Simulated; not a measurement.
**A low-energy model for Rb2RhCl4 (started from the K2NiF4 type) (I4/mmm): bands, U and J**

How strongly is the local Coulomb interaction screened in Rb2RhCl4 (started from the K2NiF4 type) (I4/mmm)?

Program: an electronic-structure code. Level of theory: non-magnetic PBEsol, then constrained RPA, plane waves, PAW. Results are calculated unless marked as measured.

The structure was built from a prototype and need not be the compound's stable phase.

## Step 1: Set-up

Symmetry: I4/mmm, No. 139, tetragonal system. The conventional cell has a = 4.878 Å, b = 4.878 Å, c = 15.645 Å, α = 90.00°, β = 90.00°, γ = 90.00°. Rb has 9 Cl at 3.27 to 3.45 Å nearest. Nearest to Rh lie 6 Cl at 2.36 to 2.44 Å. Nearest to Cl lie 2 Rh at 2.44 Å and 4 Rb at 3.27 Å. Cl has 1 Rh at 2.36 Å and 5 Rb at 3.28 to 3.45 Å nearest. Farther neighbours and most contacts between anions are not listed.

Structure file:

```cif
data_structure
_symmetry_space_group_name_H-M 'P 1'
_symmetry_Int_Tables_number 1
_cell_length_a 8.5489
_cell_length_b 8.5489
_cell_length_c 8.5489
_cell_angle_alpha 146.848
_cell_angle_beta 146.848
_cell_angle_gamma 47.588
_cell_volume 186.11
loop_
_atom_site_label
_atom_site_type_symbol
_atom_site_fract_x
_atom_site_fract_y
_atom_site_fract_z
_atom_site_occupancy
Rb1 Rb 0.36051 0.36051 0.00000 1
Rb2 Rb 0.63949 0.63949 0.00000 1
Rh3 Rh 0.00000 0.00000 0.00000 1
Cl4 Cl 0.00000 0.50000 0.50000 1
Cl5 Cl 0.50000 0.00000 0.50000 1
Cl6 Cl 0.15087 0.15087 0.00000 1
Cl7 Cl 0.84913 0.84913 0.00000 1
```

The structure was relaxed with PBEsol. The structure type comes from a generator and need not be one that this composition takes. The structure was generated from a model, not taken from a measurement. The runs that relaxed it are not among those shown. The program's search for lower electronic states was switched off, so nothing shows that the state found is the lowest. The default PAW set here is soft_2. Its files were made with PBE.

## Step 2: PBEsol bands and orbital weights

This step: DFT, PBEsol, plane waves, PAW.

input.yaml

```yaml
crystal:
  lattice:
    - [7.82225054, 2.43885852, -2.43885852]
    - [7.82225054, -2.43885852, 2.43885852]
    - [-7.82225054, -2.43885852, -2.43885852]
  atoms:
    - { symbol: Rb, position: [0.3605119548, 0.3605119548, 0.0] }
    - { symbol: Rb, position: [0.6394880452, 0.6394880452, 0.0] }
    - { symbol: Rh, position: [0.0, 0.0, 0.0] }
    - { symbol: Cl, position: [0.0, 0.5, 0.5] }
    - { symbol: Cl, position: [0.5, 0.0, 0.5] }
    - { symbol: Cl, position: [0.1508732015, 0.1508732015, 0.0] }
    - { symbol: Cl, position: [0.8491267985, 0.8491267985, 0.0] }
kpoints:
  mp_grid: { grid: [8, 8, 8] }
  band_path:
    path:
      - [[0.0, 0.0, 0.0], [0.0, 0.0, 0.5], [0.25, 0.25, 0.25], [0.0, 0.5, 0.0], [0.0, 0.0, 0.0], [0.5, 0.5, -0.5], [0.27295684, 0.72704316, -0.27295684]]
      - [[-0.27295684, 0.27295684, 0.27295684], [0.0, 0.0, 0.0]]
      - [[0.0, 0.0, 0.5], [-0.04591368, 0.04591368, 0.5]]
      - [[0.5, 0.5, -0.04591368], [0.5, 0.5, -0.5]]
    npoints: 10
hamiltonian:
  xc: pbesol
scf:
  occupations: { method: gaussian, width: 0.08 }
  n_extra_bands: 19
  max_iter: 150
  lower_state_search: "off"
output:
  eigenvalues: true
  forces: true
  stress: true
  fatbands: true
  write_density: true
  write_potential: true
  elf: true
  volumetric_format: npy
```

Command:

```console
$ dft run input.yaml --threads 4 --pin off --max-ram 14745MiB --backend cpu --events-out ev --progress --plain --runs-dir out
```

Numbers of over 12 decimals in the logs are rounded to 6 here.

The log of the run:

```text
basis.fft_grid_basis auto: the FFT boxes are laid along the combinations [[1, -1, 0], [0, 1, 0], [1, 0, 1]] of the cell's own vectors, 6.898, 8.549 and 4.878 Å long. The dense box has 48×60×36 points. Along the cell's own vectors, as sized, it would have 60×60×60, 2.08 times as many. Of the 16 symmetry operations that the crystal satisfies within crystal.symmetry.tolerance (time reversal apart; of a slab, those that  [...]
scf.n_extra_bands = 19 over 32 filled bands (N_el = 63.0): the run solves 51 bands
Engine: dft, aarch64-unknown-linux-gnu
Pseudopotentials: kind: paw
Pseudopotential: Rb, paw, valence charge 9, recommended cutoff 420 eV (normal), Rb.paw
Pseudopotential: Rh, paw, valence charge 17, recommended cutoff 420 eV (normal), Rh.paw
Pseudopotential: Cl, paw, valence charge 7, recommended cutoff 420 eV (normal), Cl.paw
Functional definition: PBEsol
  exchange = pbesol_x
  correlation = pbesol_c
Crystal: 7 atoms, lattice volume = 186.108 Å³
Basis set: ecut = 420 eV, 3671 PW (Γ), FFT grids on a1−a2, a2, a1+a3, exchange–correlation on 96×120×72 points (8 copies of the dense FFT grid, shifted against one another)
Bands: 51, of which v1, the nominal top of the filled ones, is band 32 counted from 1 (31 counted from 0)
Symmetry: 16 space group operations
Space group: I4/mmm (ITA 139), of the structure as read, at distance tolerance 5.7e-5 Å
k-points: 59 of 512
Non-local potential: Rb, projectors of the file, l = 0: 3, l = 1: 2, l = 2: 2
Non-local potential: Rh, projectors of the file, l = 0: 3, l = 1: 2, l = 2: 2, l = 3: 1
Non-local potential: Cl, projectors of the file, l = 0: 2, l = 1: 2, l = 2: 2
PAW form: soft (Blöchl's): semilocal exchange-correlation on the pseudo side does not see the compensation charge
PAW frozen core: Rb, regenerated for the run's functional, and the local potential with it (the file was generated under x = pbe(κ = 0.804, μ = 0.219515), c = pbe(β = 0.066725))
PAW frozen core: Rh, regenerated for the run's functional, and the local potential with it (the file was generated under x = pbe(κ = 0.804, μ = 0.219515), c = pbe(β = 0.066725))
PAW frozen core: Cl, regenerated for the run's functional, and the local potential with it (the file was generated under x = pbe(κ = 0.804, μ = 0.219515), c = pbe(β = 0.066725))
PAW one-centre angular grid: Rb, 110 points (default); XC on 64 Gauss nodes
PAW one-centre angular grid: Rh, 590 points (default); XC on 64 Gauss nodes
PAW one-centre angular grid: Cl, 110 points (default); XC on 64 Gauss nodes
Initial density: superposition of atomic densities (neutral atoms: chi_scale 0, normalization atom), corrected by the library's trained network
Initial wavefunctions: pseudopotential atomic-orbital guess
Functional: x = pbesol(κ = 0.804, μ = 0.123457), c = pbesol(β = 0.046)
SCF iter   1: F=—  HF=-17025.181146 eV  |F-HF|=—  |Δ(HF+E_count)|=         —  Δρ=4.48e-3  dr2=4.31e-2  ethr=1.77e-3  ⟨swp⟩=6.3  Hψ=13442  notcnv=0  defer=475
preconditioner: auto → LDOS  [metal: Δε(μ)=0.003 eV  Ē_g=13.671 eV  σ=0.080 eV  W_gap=0.02  n_scr=32 (ndim 8)  ℏωp=19.4 eV  f_vac=0.113  D(μ)=4.01/eV (n_scr^D=24)  β→1.0]
SCF iter   2: F=—  HF=-17025.175103 eV  |F-HF|=—  |Δ(HF+E_count)|=   6.04e-3  Δρ=2.91e-3  dr2=1.74e-2  ethr=6.84e-5  ⟨swp⟩=2.1  Hψ=5674  notcnv=0  defer=759
SCF iter   3: F=—  HF=-17025.169202 eV  |F-HF|=—  |Δ(HF+E_count)|=   5.90e-3  Δρ=3.80e-4  dr2=4.48e-4  ethr=2.77e-5  ⟨swp⟩=2.0  Hψ=3708  notcnv=0  defer=759
SCF iter   4: F=—  HF=-17025.169132 eV  |F-HF|=—  |Δ(HF+E_count)|=   7.01e-5  Δρ=1.72e-4  dr2=6.22e-5  ethr=7.10e-7  ⟨swp⟩=2.1  Hψ=3493  notcnv=0  defer=759
SCF iter   5: F=—  HF=-17025.169343 eV  |F-HF|=—  |Δ(HF+E_count)|=   2.11e-4  Δρ=7.54e-5  dr2=1.58e-5  ethr=9.88e-8  ⟨swp⟩=2.1  Hψ=3634  notcnv=0  defer=753
SCF iter   6: F=—  HF=-17025.169342 eV  |F-HF|=—  |Δ(HF+E_count)|=   6.18e-7  Δρ=4.30e-5  dr2=4.74e-6  ethr=2.50e-8  ⟨swp⟩=1.6  Hψ=2317  notcnv=0  defer=753
SCF iter   7: F=—  HF=-17025.169342 eV  |F-HF|=—  |Δ(HF+E_count)|=   5.31e-7  Δρ=1.57e-5  dr2=5.54e-7  ethr=7.52e-9  ⟨swp⟩=2.0  Hψ=2477  notcnv=0  defer=753
SCF iter   8: F=-17025.169342 eV  HF=-17025.169342 eV  |F-HF|=1.60e-8  |Δ(HF+E_count)|=   4.95e-8  Δρ=3.20e-6  dr2=2.26e-8  ethr=1.59e-10  ⟨swp⟩=17.8  Hψ=23804  notcnv=0
SCF 1 converged in 8 iterations: F = -17025.169342 eV  dr2 = 2.26e-8
  greatest PAW one-centre occupation: 1.000 electrons in one spin orbital (limit 2), on the Rh atom at site 2 (counted from 0), in its partial waves of l = 0
NSCF: frozen V_eff on 94 k-points
SCF converged after 8 iterations
Free energy (F): -17025.169342 eV
Harris-Foulkes:  -17025.169342 eV  (|F-HF|=1.60e-8)
Internal energy: -17025.156668 eV  (E = F + TS)
E sigma→0 (E₀):  -17025.163005 eV
Entropy (-TS):   -0.012673 eV (-1.810 meV/atom)
Fermi energy:    5.544388 eV
--- Per-component energies (eV) ---
  E_band       = -527.734256
  E_kinetic    = 1606.469918
  E_local      = -6088.023420  (includes V_loc(G=0)·N_el)
  E_nonlocal   = 825.407215
  E_hartree    = 2252.602811
  E_xc         = -903.462735
  E_vxc        = -1036.681235  (∫ρ·V_xc dr)
  E_paw        = -11231.529426  (= ΣΔE_a)
  E_vpaw       = -340.116474  (= ΣTr[D̂ρ^β])
  E_aug_tail   = 0.001236  (compensation charges beyond the density's cutoff)
  E_ewald      = -3487.459537
  E_core_change = 0.837270  (= ΣΔE_core)
  E_smearing   = -0.012673  (= −TS)
  E_closure    = 0.000000  (closes the sum)
  Σ components = -17025.169342   (vs F -17025.169342, Δ=0.00e0)
--- Forces (eV/Å), atoms counted from 1 ---
  atom   1  Rb     0.00062286    -0.00000000    -0.00000000
  atom   2  Rb    -0.00062286     0.00000000     0.00000000
  atom   3  Rh     0.00000000     0.00000000     0.00000000
  atom   4  Cl     0.00000000     0.00000000     0.00000000
  atom   5  Cl    -0.00000000    -0.00000000     0.00000000
  atom   6  Cl    -0.00216407    -0.00000000     0.00000000
  atom   7  Cl     0.00216407     0.00000000     0.00000000
  max |Σ_I F_I| component: 3.58e-18 eV/Å
--- Stress (GPa, compression-positive) ---
       -0.012665       0.000000       0.000000
        0.000000      -0.016919      -0.000000
        0.000000      -0.000000      -0.016919
  P = ⅓ Tr σ = -0.0155 GPa (-0.155 kbar)
--- Band table (eV; the first three rows and the last of 59) ---
  k-point 0: bands = [... 28 lower, 3.8452, 4.5040, 4.6168, 4.6168, 5.4951, 8.5978, 10.3134, 10.5655, ... 15 higher]
  k-point 1: bands = [... 28 lower, 4.2642, 4.6599, 4.6620, 5.1714, 5.8898, 9.0413, 10.5668, 10.6357, ... 15 higher]
  k-point 2: bands = [... 28 lower, 4.8291, 4.8298, 4.8345, 6.4391, 6.5435, 9.9547, 10.6442, 11.1937, ... 15 higher]
  k-point 58: bands = [... 28 lower, 3.8454, 4.5039, 4.7039, 4.7039, 5.6200, 9.4399, 9.8065, 10.1739, ... 15 higher]
```

It took 17 s on 4 threads of Arm Neoverse V2, shared host; peak memory 0.94 GiB.

The column dr2 measures how far the density is from self-consistency, as an energy; F and HF (Harris–Foulkes) agree once it is small.

Numbers from this step:

```
pressure : -0.01550 GPa
```

Electronic bands along the path, in eV, zero at the Fermi level:

```
     point  band 29  band 30  band 31  band 32  band 33  band 34  band 35  band 36
         Γ    -1.70    -1.04    -0.93    -0.93    -0.05     3.05     4.77     5.02
   halfway    -0.72    -0.71    -0.71     0.89     1.00     4.41     5.10     5.65
         X    -0.39    -0.35    -0.16     1.68     2.88     4.53     5.25     5.26
   halfway    -0.38    -0.36    -0.16     1.68     2.88     4.61     5.09     5.34
         P    -0.37    -0.37    -0.16     1.67     2.88     4.81     4.81     5.51
   halfway    -0.67    -0.42    -0.35     1.00     2.06     4.91     4.96     6.11
         N    -0.89    -0.55    -0.46    -0.46     1.92     4.87     5.00     6.47
   halfway    -0.97    -0.91    -0.75    -0.61     0.98     3.95     5.00     5.52
         Γ    -1.70    -1.04    -0.93    -0.93    -0.05     3.05     4.77     5.02
   halfway    -1.70    -1.04    -0.88    -0.88     0.02     3.38     4.49     5.00
         M    -1.70    -1.04    -0.84    -0.84     0.08     3.90     4.26     4.63
   halfway    -1.05    -0.86    -0.76    -0.62     0.99     4.23     4.63     5.19
         S    -0.89    -0.54    -0.48    -0.48     1.91     4.84     4.95     6.36
jump to S0    -0.89    -0.54    -0.48    -0.48     1.91     4.84     4.95     6.36
   halfway    -0.92    -0.89    -0.71    -0.59     1.08     4.03     5.10     5.59
         Γ    -1.70    -1.04    -0.93    -0.93    -0.05     3.05     4.77     5.02
 jump to X    -0.39    -0.35    -0.16     1.68     2.88     4.53     5.25     5.26
   halfway    -0.39    -0.36    -0.16     1.68     2.85     4.55     5.14     5.39
         R    -0.41    -0.37    -0.18     1.67     2.76     4.59     5.03     5.53
 jump to G    -0.41    -0.37    -0.18     1.67     2.76     4.59     5.03     5.53
   halfway    -0.82    -0.79    -0.68     0.64     1.08     4.34     5.04     5.43
         M    -1.70    -1.04    -0.84    -0.84     0.08     3.90     4.26     4.63
```

Of the projections kept (Rh 4d, Cl 3p), the largest for each band there; the rest of the weight can lie on other orbitals:

```
point     band 29     band 30     band 31     band 32     band 33     band 34     band 35     band 36
    Γ  Rh 4d 0.98  Rh 4d 0.91  Rh 4d 0.71  Rh 4d 0.71  Rh 4d 0.64           -  Cl 3p 0.03  Cl 3p 0.01
    X  Rh 4d 0.74  Rh 4d 0.74  Rh 4d 0.78  Rh 4d 0.53  Rh 4d 0.55           -  Rh 4d 0.01           -
    P  Rh 4d 0.74  Rh 4d 0.74  Rh 4d 0.78  Rh 4d 0.53  Rh 4d 0.55  Cl 3p 0.01  Cl 3p 0.01  Cl 3p 0.01
    N  Rh 4d 0.72  Rh 4d 0.78  Rh 4d 0.74  Rh 4d 0.76  Rh 4d 0.52  Cl 3p 0.06  Cl 3p 0.07  Cl 3p 0.01
    Γ  Rh 4d 0.98  Rh 4d 0.91  Rh 4d 0.71  Rh 4d 0.71  Rh 4d 0.64           -  Cl 3p 0.03  Cl 3p 0.01
    M  Rh 4d 0.98  Rh 4d 0.91  Rh 4d 0.69  Rh 4d 0.69  Rh 4d 0.63  Cl 3p 0.10           -           -
```

ELF in the ac plane of the conventional cell at fractional y = 0.000, with atoms of Rb and Rh and Cl within 0.2 Å of it. It is the smooth field of the valence electrons, not physical close to the nuclei.

Ten even steps from '_' (0.00) to '@' (0.87), each cell a mean:
```
##**--::**%%%%%%@@%%==::++##
----::..::**%%%%##==..::----
%%%%##==..__..::..__--**%%%%
++%%@@%%++..______--##@@@@**
%%@@@@%%++..______--##%%@@@@
====--::..__________::--====
==--::________________..::--
%%@@%%++..__________--##@@@@
::##@@##::__________++@@@@==
%%@@%%--..::--==--..::**@@%%
++--..::++%%@@@@@@##--..::==
____..**@@@@##**@@@@%%--____
____..++@@@@%%%%@@@@##--____
##++--..==##%%@@%%++::..==**
##%%%%++....::::..__::##@@##
--##@@##::__________++@@@@++
%%%%##==____________::**%%%%
::::..__________________..::
****++==::________..--++****
%%@@@@%%++..______--##@@@@%%
++%%@@%%==..______::**@@@@##
%%##**--....----::..::++##%%
----::..--##@@@@%%++::::----
%%##==::**%%##**%%%%==::**%%
```
Columns run along a (4.9 Å), rows up along c (15.6 Å), edges of the conventional cell, whose origin can differ from the input's. Atoms in or near the plane, at fractional coordinates: Rb at (0.00, 0.36), Rb at (0.00, 0.64), Rh at (0.00, 0.00), Cl at (0.50, 0.50), Cl at (0.50, 0.00), Cl at (0.00, 0.15), Cl at (0.00, 0.85).

Electrostatic potential energy in the ac plane of the conventional cell at fractional y = 0.000, with atoms of Rb and Rh and Cl within 0.2 Å of it. With pseudopotentials it is smooth inside the atoms' cores, unlike the true potential.

Values in eV, 24 rows by 14 columns, each cell a mean:
```
-70 -51 -16   3   1 -18 -37 -40 -28  -5   4  -4 -34 -64
 -8  -1   5   8   9   7   4   3   6   8   9   7   2  -5
-25 -14   2   8  10  10  10  10  10  10   9   6  -6 -22
-50 -39 -11   7  10  10  10  10  10  10   9   1 -27 -47
-24 -13   2   9  10  10   9   9  10  10   9   6  -5 -20
  6   7   9   9   9   9   9   9   9   9   9   9   8   7
  4   5   6   8   9   9   9   9   9   9   8   7   6   4
-45 -27  -5   4   7   9   9   9   9   8   6   1 -15 -39
-81 -74 -23   1   7   9   9  10   9   8   4  -7 -53 -81
-49 -30  -5   4   8   9   9   9   9   8   6   1 -17 -43
  3   5   7   8   8   4  -4  -6   0   6   8   7   6   4
  9   9   9   8   2 -23 -44 -47 -35  -8   7   9   9   9
  8   8   9   8   3 -17 -36 -40 -28  -4   7   9   9   8
 -2   2   5   7   8   7   4   3   5   8   8   6   3   0
-66 -47 -11   3   7   9  10  10   9   8   6  -2 -29 -61
-81 -70 -21   1   7   9   9  10   9   8   4  -6 -49 -79
-24 -12   0   5   8   9   9   9   9   8   7   3  -6 -20
  6   6   7   8   9   9   9   9   9   9   9   8   7   6
  4   6   8   9  10  10   9   9   9  10  10   9   7   4
-36 -23  -2   8  10  10  10   9  10  10   9   5 -13 -32
-49 -38 -10   7  10  10  10  10  10  10   9   1 -26 -46
-14  -5   5   9  10  10  10   9  10  10   9   7   0 -11
-20  -9   3   7   8   4  -4  -6   0   6   8   6  -3 -16
-78 -62 -22   1  -1 -25 -44 -47 -36 -10   3  -7 -44 -74
```
Columns run along a (4.9 Å; values clipped at the 3rd and 97th percentile), rows up along c (15.6 Å), edges of the conventional cell, whose origin can differ from the input's. Atoms in or near the plane, at fractional coordinates: Rb at (0.00, 0.36), Rb at (0.00, 0.64), Rh at (0.00, 0.00), Cl at (0.50, 0.50), Cl at (0.50, 0.00), Cl at (0.00, 0.15), Cl at (0.00, 0.85).

(Part 1 of 2 ends here.)

[Paths, hosts, dates, memory and timing lines, banners, echoed tables and standing remarks are left out of the program output.]

[Logs are printed without paths, hosts, clocks, repeated set-up lines and the standing remarks that a program may print on its own settings, such as how far it seeks lower states.]

[Runs of the session that timed out or met a known fault of the program may be left out.]

[Hosts, paths, dates, database ids (printed as entryN), source tags and the programs' standing remarks are cut or masked in the printed files.]
